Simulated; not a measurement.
**1T-VSe2 monolayer in a perpendicular field**

What dipole does a perpendicular field induce in the 1T-VSe2 monolayer? A positive field points along +c.

Calculated with an electronic-structure code; plane-wave DFT, PBE-D3(BJ), built-in PAW (set soft_1); PAW set soft_1.

## Step 1: The starting structure

The cell holds 3 atoms: 2 Se and 1 V. Cell: a = 3.330 Å, b = 3.330 Å, c = 37.992 Å, α = 90.0°, β = 90.0°, γ = 120.0°. Vacuum lies along c.

Structure file:

```cif
data_structure
_symmetry_space_group_name_H-M 'P 1'
_symmetry_Int_Tables_number 1
_cell_length_a 3.3300
_cell_length_b 3.3300
_cell_length_c 37.9918
_cell_angle_alpha 90.000
_cell_angle_beta 90.000
_cell_angle_gamma 120.000
_cell_volume 364.85
loop_
_atom_site_label
_atom_site_type_symbol
_atom_site_fract_x
_atom_site_fract_y
_atom_site_fract_z
_atom_site_occupancy
Se1 Se 0.66667 0.33333 0.45405 1
V2 V 0.00000 0.00000 0.50000 1
Se3 Se 0.33333 0.66667 0.54595 1
```

## Step 2: Relaxing the slab

The starting cell is a guess, so the in-plane lattice and the atoms are relaxed first, with the slab cut off from its images along the normal.

input.yaml reads:

```yaml
crystal:
  lattice:
    - [3.33, 0.0, 0.0]
    - [-1.665, 2.8838645946, 0.0]
    - [0.0, 0.0, 37.9917668892]
  atoms:
    - { symbol: Se, position: [0.6666666667, 0.3333333333, 0.4540457423] }
    - { symbol: V, position: [0.0, 0.0, 0.5], spin: 1.0 }
    - { symbol: Se, position: [0.3333333333, 0.6666666667, 0.5459542577] }
  periodic: [true, true, false]
magnetization:
  spin_polarized: true
kpoints:
  mp_grid: { grid: [12, 12, 1] }
hamiltonian:
  xc: pbe
  dispersion: d3bj
  pseudopotentials: { kind: paw, paw: { folder: soft_1 } }
scf:
  occupations: { method: fermi_dirac, width: 0.05 }
  convergence: { dr2_threshold: 1.0e-09 }
relax:
  f_tol: 0.004
  max_steps: 90
  cell: {}
output:
  write_potential: true
  write_density: true
  volumetric_format: npy
```

Run with:

```console
dft run input.yaml --threads 2 --pin off --max-ram 3072MiB --backend cpu --events-out ev --progress --plain --runs-dir out
```

Numbers of over 12 decimals in the logs are rounded to 6 here.

Output:

```text
Warning: relax.cell: scf.convergence.dr2_threshold = 1e-9 eV is looser than the 1.64810014217e-10 eV advised for a relaxation that steers and ends on the stress (1e-10 eV for each atom of the cell: 3, times the square of relax.cell.stress_2d_tol = 0.05 N/m over 13.5 Å (the atoms' height at the walk's start and 5 Å past either face), 3.706e-2 GPa, over a crystal's default 0.05). What an SCF threshold leaves in a stress goes as its square root, and in the free energy as the threshold itself, and one threshold admits the most on a small cell: [figures from the program's tests cut] Set scf.convergence.dr2_threshold to 1.64810014217e-10 eV or tighter. [rest of the remark cut]
Engine: dft, aarch64-unknown-linux-gnu
Pseudopotentials: kind: paw
Pseudopotential: Se, paw, valence charge 16, recommended cutoff 420 eV (normal), soft_1/Se.paw
Pseudopotential: V, paw, valence charge 13, recommended cutoff 420 eV (normal), soft_1/V.paw
Functional definition: PBE
  parameter kappa = 0.804
  parameter beta = 0.066725
  exchange = pbe_x(kappa = kappa, mu = beta*pi^2/3)
  correlation = pbe_c(beta = beta)
Crystal: 3 atoms, lattice volume = 364.845 Å³
Basis set: ecut = 420 eV, 7267 PW (Γ), exchange–correlation on 48×48×512 points (8 copies of the dense FFT grid, shifted against one another)
Bands: 28, of which v1, the nominal top of the filled ones, is band 23 counted from 1 (22 counted from 0)
Symmetry: 12 space group operations
Space group: P-3m1 (ITA 164), of the structure as read, at distance tolerance 7.1e-5 Å
Magnetic group: BNS 164.85 (UNI 1315), of the structure as read, at distance tolerance 7.1e-5 Å
k-points: 19 of 144
Non-local potential: Se, projectors of the file, l = 0: 2, l = 1: 2, l = 2: 3, l = 3: 1
Non-local potential: V, projectors of the file, l = 0: 3, l = 1: 2, l = 2: 3, l = 3: 1
PAW form: soft (Blöchl's): semilocal exchange-correlation on the pseudo side does not see the compensation charge
PAW one-centre angular grid: Se, 590 points (default); XC on 64 Gauss nodes
PAW one-centre angular grid: V, 590 points (default); XC on 64 Gauss nodes
Initial density: superposition of atomic densities (neutral atoms: chi_scale 0, normalization atom)
Starting moments: Σ|m| = 1 μB on 1 of 3 sites
Initial wavefunctions: pseudopotential atomic-orbital guess
Functional: x = pbe(κ = 0.804, μ = 0.219515), c = pbe(β = 0.066725)
iter 1 solved again at ethr=2.99e-3 eV; its pass at ethr=3.10e-3 eV (dr2=1.34e0 eV) is discarded
SCF iter   1: F=—  HF=-13853.833130 eV  |F-HF|=—  |Δ(HF+E_count)|=         —  Δρ=9.82e-3 (↑9.82e-3 ↓7.40e-3)  dr2=1.35e0  dr2_m=2.94e-2  M=0.717 μB ∫|m|=0.993 μB  β_m=0.30  ethr=2.99e-3  ⟨swp⟩=1.7  Hψ=8169  notcnv=0
Mixer restart at iter 1: flushing history
preconditioner: auto → LDOS  [metal: Δε(μ)=0.083 eV  Ē_g=7.658 eV  σ=0.050 eV  W_gap=0.37  n_scr=22 (ndim 8)  ℏωp=8.0 eV  f_vac=0.801  D(μ)=1.21/eV (n_scr^D=8)]
spin=Collinear: LDOS preconditioning applied to the charge; magnetization (m = ρ↑ − ρ↓) channel mixes plain (no charge-response kernel on spin).
SCF iter   2: F=—  HF=-13853.359755 eV  |F-HF|=—  |Δ(HF+E_count)|=   4.73e-1  Δρ=5.13e-3 (↑5.13e-3 ↓4.40e-3)  dr2=2.93e-1  dr2_m=1.22e-2  M=0.723 μB ∫|m|=1.013 μB  β_m=0.41  ethr=2.99e-3  ⟨swp⟩=3.9  Hψ=2005  notcnv=0
SCF iter   3: F=—  HF=-13853.290794 eV  |F-HF|=—  |Δ(HF+E_count)|=         —  Δρ=2.13e-3 (↑2.09e-3 ↓2.13e-3)  dr2=2.39e-2  dr2_m=6.32e-3  M=0.688 μB ∫|m|=0.952 μB  β_m=0.41  ethr=6.51e-4  ⟨swp⟩=4.5  Hψ=2043  notcnv=0  defer=3
SCF iter   4: F=—  HF=-13853.304889 eV  |F-HF|=—  |Δ(HF+E_count)|=   1.41e-2  Δρ=1.16e-3 (↑9.16e-4 ↓1.16e-3)  dr2=5.67e-3  dr2_m=1.15e-3  M=0.705 μB ∫|m|=0.982 μB  β_m=0.57  ethr=5.30e-5  ⟨swp⟩=2.6  Hψ=1831  notcnv=0  defer=1
SCF iter   5: F=—  HF=-13853.317074 eV  |F-HF|=—  |Δ(HF+E_count)|=   1.22e-2  Δρ=3.62e-4 (↑3.55e-4 ↓3.62e-4)  dr2=1.68e-4  dr2_m=3.08e-4  M=0.724 μB ∫|m|=1.020 μB  β_m=0.79  ethr=1.26e-5  ⟨swp⟩=3.0  Hψ=2054  notcnv=0  defer=1
SCF iter   6: F=—  HF=-13853.318131 eV  |F-HF|=—  |Δ(HF+E_count)|=   1.06e-3  Δρ=2.11e-4 (↑2.11e-4 ↓2.02e-4)  dr2=7.61e-5  dr2_m=1.34e-4  M=0.734 μB ∫|m|=1.044 μB  β_m=0.89  ethr=3.73e-7  ⟨swp⟩=3.1  Hψ=2399  notcnv=0  defer=1
SCF iter   7: F=—  HF=-13853.318156 eV  |F-HF|=—  |Δ(HF+E_count)|=   2.47e-5  Δρ=8.78e-5 (↑5.04e-5 ↓8.78e-5)  dr2=9.62e-6  dr2_m=1.38e-5  M=0.740 μB ∫|m|=1.058 μB  β_m=0.95  ethr=1.69e-7  ⟨swp⟩=3.5  Hψ=2416  notcnv=0  defer=1
SCF iter   8: F=—  HF=-13853.318158 eV  |F-HF|=—  |Δ(HF+E_count)|=         —  Δρ=1.47e-5 (↑1.47e-5 ↓1.35e-5)  dr2=1.70e-6  dr2_m=1.31e-7  M=0.743 μB ∫|m|=1.067 μB  β_m=0.95  ethr=2.14e-8  ⟨swp⟩=3.0  Hψ=2258  notcnv=0  defer=1
SCF iter   9: F=—  HF=-13853.318158 eV  |F-HF|=—  |Δ(HF+E_count)|=   3.60e-7  Δρ=6.61e-6 (↑6.61e-6 ↓5.85e-6)  dr2=4.27e-8  dr2_m=1.17e-7  M=0.742 μB ∫|m|=1.066 μB  β_m=0.81  ethr=3.77e-9  ⟨swp⟩=3.0  Hψ=2277  notcnv=0  defer=1
SCF iter  10: F=—  HF=-13853.318157 eV  |F-HF|=—  |Δ(HF+E_count)|=   1.42e-7  Δρ=1.56e-6 (↑1.56e-6 ↓1.03e-6)  dr2=1.64e-8  dr2_m=2.45e-9  M=0.742 μB ∫|m|=1.066 μB  β_m=0.81  ethr=9.49e-11  ⟨swp⟩=4.0  Hψ=2534  notcnv=0  defer=1
SCF iter  11: F=—  HF=-13853.318157 eV  |F-HF|=—  |Δ(HF+E_count)|=   6.38e-9  Δρ=4.48e-7 (↑4.48e-7 ↓2.31e-7)  dr2=9.50e-10  dr2_m=2.24e-10  M=0.742 μB ∫|m|=1.066 μB  β_m=0.79  ethr=3.65e-11  ⟨swp⟩=3.8  Hψ=2417  notcnv=0  defer=1
SCF iter  12: F=-13853.318157 eV  HF=-13853.318157 eV  |F-HF|=1.97e-9  |Δ(HF+E_count)|=   1.54e-8  Δρ=2.63e-7 (↑2.63e-7 ↓1.32e-7)  dr2=9.22e-10  dr2_m=3.85e-11  M=0.742 μB ∫|m|=1.066 μB  ethr=2.11e-12  ⟨swp⟩=7.8  Hψ=7019  notcnv=0
SCF 1 converged in 12 iterations: F = -13853.318157 eV  dr2 = 9.22e-10
  greatest PAW one-centre occupation: 1.000 electrons in one spin orbital (limit 2), on the Se atom at site 2 (counted from 0), in its partial waves of l = 2
relax step   1: F+E_penalty+E_count = -13853.31815741 eV  Δ(F+E_penalty+E_count) = +0.000e0 eV  max|allowed force component| = 1.756e0 eV/Å  Δτ_max = 0.0000 Å  P = -4.295 N/m  Ω = 364.845 Å³  fix = [c, alpha, beta]  reactions: c -0.000 N/m  (12 SCF iters, accepted)
Crystal: 3 atoms, lattice volume = 362.694 Å³
Basis set: ecut = 420 eV, 7183 PW (Γ), exchange–correlation on 48×48×512 points (8 copies of the dense FFT grid, shifted against one another)
Initial density: handed on by an earlier stage of this run
Starting moments: Σ|m| = 1 μB on 1 of 3 sites; this step starts from the density that it was given
Initial wavefunctions: those handed on with the density
iter 1 solved again at ethr=1.62e-4 eV; its pass at ethr=3.10e-3 eV (dr2=7.28e-2 eV) is discarded
[...]
SCF iter   8: F=—  HF=-13853.649814 eV  |F-HF|=—  |Δ(HF+E_count)|=   1.43e-7  Δρ=8.74e-7 (↑8.31e-7 ↓8.74e-7)  dr2=3.86e-9  dr2_m=1.09e-9  M=0.548 μB ∫|m|=0.741 μB  β_m=0.85  ethr=2.43e-10  ⟨swp⟩=3.0  Hψ=2233  notcnv=0
SCF iter   9: F=—  HF=-13853.649814 eV  |F-HF|=—  |Δ(HF+E_count)|=   3.65e-8  Δρ=3.45e-7 (↑3.45e-7 ↓1.38e-7)  dr2=4.38e-10  dr2_m=1.08e-10  M=0.547 μB ∫|m|=0.741 μB  β_m=0.79  ethr=8.59e-12  ⟨swp⟩=3.4  Hψ=2327  notcnv=0
SCF iter  10: F=-13853.649814 eV  HF=-13853.649814 eV  |F-HF|=2.37e-9  |Δ(HF+E_count)|=   6.26e-9  Δρ=1.08e-7 (↑1.08e-7 ↓7.69e-8)  dr2=1.99e-10  dr2_m=4.70e-12  M=0.547 μB ∫|m|=0.741 μB  ethr=1.00e-12  ⟨swp⟩=7.0  Hψ=6561  notcnv=0
SCF 3 converged in 10 iterations: F = -13853.649814 eV  dr2 = 1.99e-10
relax step   3: F+E_penalty+E_count = -13853.64981406 eV  Δ(F+E_penalty+E_count) = -1.201e-2 eV  max|allowed force component| = 6.553e-2 eV/Å  Δτ_max = 0.0373 Å  P = -0.522 N/m  Ω = 358.877 Å³  energy of the carried Pulay correction = +2.513e-4 eV  fix = [c, alpha, beta]  reactions: c -0.000 N/m  (10 SCF iters, accepted)
[...]
relax step   4: F+E_penalty+E_count = -13853.65127907 eV  Δ(F+E_penalty+E_count) = -1.465e-3 eV  max|allowed force component| = 1.937e-2 eV/Å  Δτ_max = 0.0001 Å  P = -0.200 N/m  Ω = 356.571 Å³  energy of the carried Pulay correction = +3.494e-4 eV  fix = [c, alpha, beta]  reactions: c -0.000 N/m  (10 SCF iters, accepted)
[...]
relax step   5: F+E_penalty+E_count = -13853.65158869 eV  Δ(F+E_penalty+E_count) = -3.096e-4 eV  max|allowed force component| = 8.322e-4 eV/Å  Δτ_max = 0.0009 Å  P = +0.005 N/m  Ω = 354.986 Å³  energy of the carried Pulay correction = +4.173e-4 eV  fix = [c, alpha, beta]  reactions: c +0.000 N/m  (10 SCF iters, accepted)
Initial wavefunctions: pseudopotential atomic-orbital guess (no wavefunctions were taken with the density)
iter 1 solved again at ethr=4.38e-7 eV; its pass at ethr=3.10e-3 eV (dr2=1.97e-4 eV) is discarded
SCF iter   1: F=—  HF=-13853.651035 eV  |F-HF|=—  |Δ(HF+E_count)|=         —  Δρ=1.10e-5 (↑1.10e-5 ↓9.71e-6)  dr2=1.50e-6  dr2_m=6.19e-9  M=0.417 μB ∫|m|=0.577 μB  β_m=0.65  ethr=4.38e-7  ⟨swp⟩=6.0  Hψ=10260  notcnv=0
preconditioner: auto → LDOS  [metal: Δε(μ)=0.055 eV  Ē_g=7.759 eV  σ=0.050 eV  W_gap=0.27  n_scr=18 (ndim 8)  ℏωp=8.1 eV  f_vac=0.813  D(μ)=2.30/eV (n_scr^D=12)]
spin=Collinear: LDOS preconditioning applied to the charge; magnetization (m = ρ↑ − ρ↓) channel mixes plain (no charge-response kernel on spin).
SCF iter   2: F=—  HF=-13853.651042 eV  |F-HF|=—  |Δ(HF+E_count)|=   6.59e-6  Δρ=6.57e-6 (↑6.57e-6 ↓4.74e-6)  dr2=3.68e-7  dr2_m=4.30e-9  M=0.417 μB ∫|m|=0.577 μB  β_m=0.54  ethr=3.34e-9  ⟨swp⟩=3.3  Hψ=2191  notcnv=0
SCF iter   3: F=—  HF=-13853.651042 eV  |F-HF|=—  |Δ(HF+E_count)|=   2.69e-8  Δρ=1.46e-6 (↑1.46e-6 ↓1.41e-6)  dr2=3.83e-8  dr2_m=2.65e-11  M=0.417 μB ∫|m|=0.577 μB  β_m=0.53  ethr=8.19e-10  ⟨swp⟩=3.1  Hψ=1763  notcnv=0
SCF iter   4: F=—  HF=-13853.651042 eV  |F-HF|=—  |Δ(HF+E_count)|=   2.50e-7  Δρ=6.32e-7 (↑6.32e-7 ↓6.13e-7)  dr2=1.64e-9  dr2_m=1.14e-11  M=0.417 μB ∫|m|=0.577 μB  β_m=0.61  ethr=8.51e-11  ⟨swp⟩=3.0  Hψ=1740  notcnv=0
SCF iter   5: F=—  HF=-13853.651042 eV  |F-HF|=—  |Δ(HF+E_count)|=   1.49e-7  Δρ=2.23e-7 (↑2.16e-7 ↓2.23e-7)  dr2=2.41e-10  dr2_m=2.25e-12  M=0.417 μB ∫|m|=0.577 μB  β_m=0.69  ethr=3.63e-12  ⟨swp⟩=3.2  Hψ=2098  notcnv=0
SCF iter   6: F=-13853.651042 eV  HF=-13853.651042 eV  |F-HF|=1.09e-11  |Δ(HF+E_count)|=   3.42e-8  Δρ=9.00e-8 (↑6.62e-8 ↓9.00e-8)  dr2=1.57e-10  dr2_m=6.38e-13  M=0.417 μB ∫|m|=0.577 μB  ethr=1.00e-12  ⟨swp⟩=11.1  Hψ=7260  notcnv=0
SCF 6 converged in 6 iterations: F = -13853.651042 eV  dr2 = 1.57e-10
relax step   6: F+E_penalty+E_count = -13853.65104196 eV  Δ(F+E_penalty+E_count) = +5.467e-4 eV  max|allowed force component| = 1.288e-3 eV/Å  Δτ_max = 0.0000 Å  P = +0.013 N/m  Ω = 354.986 Å³  fix = [c, alpha, beta]  reactions: c +0.000 N/m  stress off target by 1.27e-2 N/m on what of the cell is left free  SCF on the basis re-selected at this cell (its energy is not comparable with the rows above)  (6 SCF iters)
basis re-selected at this cell: Δ(F+E_penalty+E_count) = +5.467e-4 eV, ΔP = +0.008 N/m vs the last step (what re-selecting the basis moved, of the pressure what is left beyond the Pulay correction that the steps carried, after the strain that the cell walked since its last selection, with what the two solves' SCF thresholds leave and, on support functions, any second-order correction that the steps lacked; it is no m [...]
WARN: The output density's exchange-correlation potential varies sharply where the density is thin. Do not read a vacuum level from v_tot or v_xc, or from such a field of the output density. On a cell that repeats whose density bears no net charge and no dipole along the vacuum's axis use v_es (v_loc + v_h of the components); under efield.dipole_correction with no amplitude use v_es + v_field, which holds any externa [...]
SCF converged after 6 iterations
Magnetization: 0.4170 μB (22.7085 up, 22.2915 down)
Absolute magnetization: 0.5761 μB (∫|ρ↑−ρ↓|, with the PAW one-centre terms)
Spin contamination: 0.0111 ħ² per cell (⟨S²⟩ above its minimum at these occupations)
Per-site moments (μB) at R_I (Å): [(-0.026154, 1.020604), (0.408227, 1.020604), (-0.026154, 1.020604)]
Free energy (F): -13853.651042 eV
Harris-Foulkes:  -13853.651042 eV  (|F-HF|=1.09e-11)
Internal energy: -13853.632938 eV  (E = F + TS)
E sigma→0 (E₀):  -13853.641990 eV
Entropy (-TS):   -0.018104 eV (-6.035 meV/atom)
Fermi energy:    -4.942654 eV
--- Per-component energies (eV) ---
  E_band       = -1626.045458
  E_kinetic    = 517.927224
  E_local      = -160331.785635  (includes V_loc(G=0)·N_el)
  E_nonlocal   = -627.412352
  E_hartree    = 79865.549135
  E_xc         = -285.913640
  E_vxc        = -327.162353  (∫ρ·V_xc dr)
  E_paw        = -5385.659750  (= ΣΔE_a)
  E_vpaw       = -588.712209  (= ΣTr[D̂ρ^β])
  E_aug_tail   = 0.000362  (compensation charges beyond the density's cutoff)
  E_ewald      = 72394.643732
  E_disp       = -0.982015  (pairwise vdW)
  E_smearing   = -0.018104  (= −TS)
  E_closure    = -0.000000  (closes the sum)
  Σ components = -13853.651042   (vs F -13853.651042, Δ=0.00e0)
--- Forces (eV/Å), atoms counted from 1 ---
  atom   1  Se    -0.00000000     0.00000000    -0.00128817
  atom   2  V      0.00000000     0.00000000     0.00000000
  atom   3  Se     0.00000000    -0.00000000     0.00128817
  max |Σ_I F_I| component: 2.31e-18 eV/Å
--- 2D stress c σ (N/m, compression-positive) ---
        0.012735      -0.000000       0.000000
       -0.000000       0.012735       0.000000
        0.000000       0.000000       0.000000
  P = ½ c Tr σ = 0.0127 N/m
--- Band table (eV; the first three rows and the last of 38) ---
  k-point 0 ↑: bands = [... 19 lower, -7.1706, -5.2023, -5.1971, -5.1971, -3.8745, -3.8745, -1.5306, -1.5306, ... 1 higher]
  k-point 1 ↑: bands = [... 19 lower, -6.7260, -5.5748, -5.3787, -5.2174, -4.0591, -3.7836, -2.0304, -1.6347, ... 1 higher]
  k-point 2 ↑: bands = [... 19 lower, -6.8160, -6.3977, -5.7094, -5.3028, -4.1579, -3.7114, -2.7487, -1.8201, ... 1 higher]
  k-point 18 ↓: bands = [... 19 lower, -8.3888, -7.6789, -7.6789, -3.8711, -3.8711, -3.7588, -2.3299, -2.3299, ... 1 higher]
  the weakly bound empty levels are not read free of the cell's end (no_gap_told)
--- Relaxed structure (5 steps of the walk, 5 accepted, 1 SCFs on fresh bases) ---
  F+E_penalty+E_count = -13853.65104196 eV   max|allowed force component| = 1.288e-3 eV/Å   (the final SCF, on the basis selected at the relaxed cell)
  cell:  # Å, volume = 354.9862 Å³
    - [3.284700, 0.0, 0]
    - [-1.642350, 2.844633, 0]
    - [0, 0, 37.9917668892]
  atoms:
    - { symbol: Se, position: [0.666667, 0.333333, 0.458173] }
    - { symbol: V, position: [0, 0, 0.5] }
    - { symbol: Se, position: [0.333333, 0.666667, 0.541827] }
```

The job ended after 92 s (2 threads of Arm Neoverse V1, shared host; peak memory 0.77 GiB; 3 min of CPU time).

Step by step:

```csv
step,energy less that of the first step (eV),largest force component (eV/Å),volume (Å³)
1,0.0000,1.7560,364.85
2,-0.3196,0.3325,362.69
3,-0.3317,0.0655,358.88
4,-0.3331,0.0194,356.57
5,-0.3334,0.0008,354.99
6*,-0.3329,0.0013,354.99
```

Relaxation steps marked * repeat the geometry before them on a plane-wave basis chosen anew for their cell, so energy and pressure can jump there.

The run keeps the 12 symmetry operations that it works with, so distortions that break them were not tested.

```csv
cell as run,before,after,change
a (Å),3.330,3.285,-1.4 %
b (Å),3.330,3.285,-1.4 %
```

The atoms that moved most (Å, along periodic axes as changes of fractional coordinates times the final cell, across vacuum about the mean position):

```csv
atom,dx,dy,dz,length
Se1,0.000,0.000,0.157,0.157
Se3,0.000,0.000,-0.157,0.157
```

The relaxed structure:

```cif
data_structure
_symmetry_space_group_name_H-M 'P 1'
_symmetry_Int_Tables_number 1
_cell_length_a 3.2847
_cell_length_b 3.2847
_cell_length_c 37.9918
_cell_angle_alpha 90.000
_cell_angle_beta 90.000
_cell_angle_gamma 120.000
_cell_volume 354.99
loop_
_atom_site_label
_atom_site_type_symbol
_atom_site_fract_x
_atom_site_fract_y
_atom_site_fract_z
_atom_site_occupancy
Se1 Se 0.66667 0.33333 0.45817 1
V2 V 0.00000 0.00000 0.50000 1
Se3 Se 0.33333 0.66667 0.54183 1
```

Numbers from this step:

```yaml
energy_at_zero_smearing: -13853.6420 eV
total_moment: 0.4170 μB
site_moments: -0.02615, 0.4082, -0.02615 μB
```

Site moment by atom:

```csv
atom,site moment (μB)
Se1,-0.026
V2,0.408
Se3,-0.026
```

The lattice constant a goes from 3.330 to 3.285 Å.

[end of part 1 of 2]

[Logs are printed without paths, hosts, clocks, repeated set-up lines and the standing remarks that a program may print on its own settings, such as how far it seeks lower states.]

[Hosts, paths, dates, database ids (printed as entryN), source tags and the programs' standing remarks are cut or masked in the printed files.]

[Maps of the electrostatic potential energy from the program leave out the sawtooth potential of an applied field or a dipole correction, so their vacuum need not be flat; planar profiles and work functions include it.]
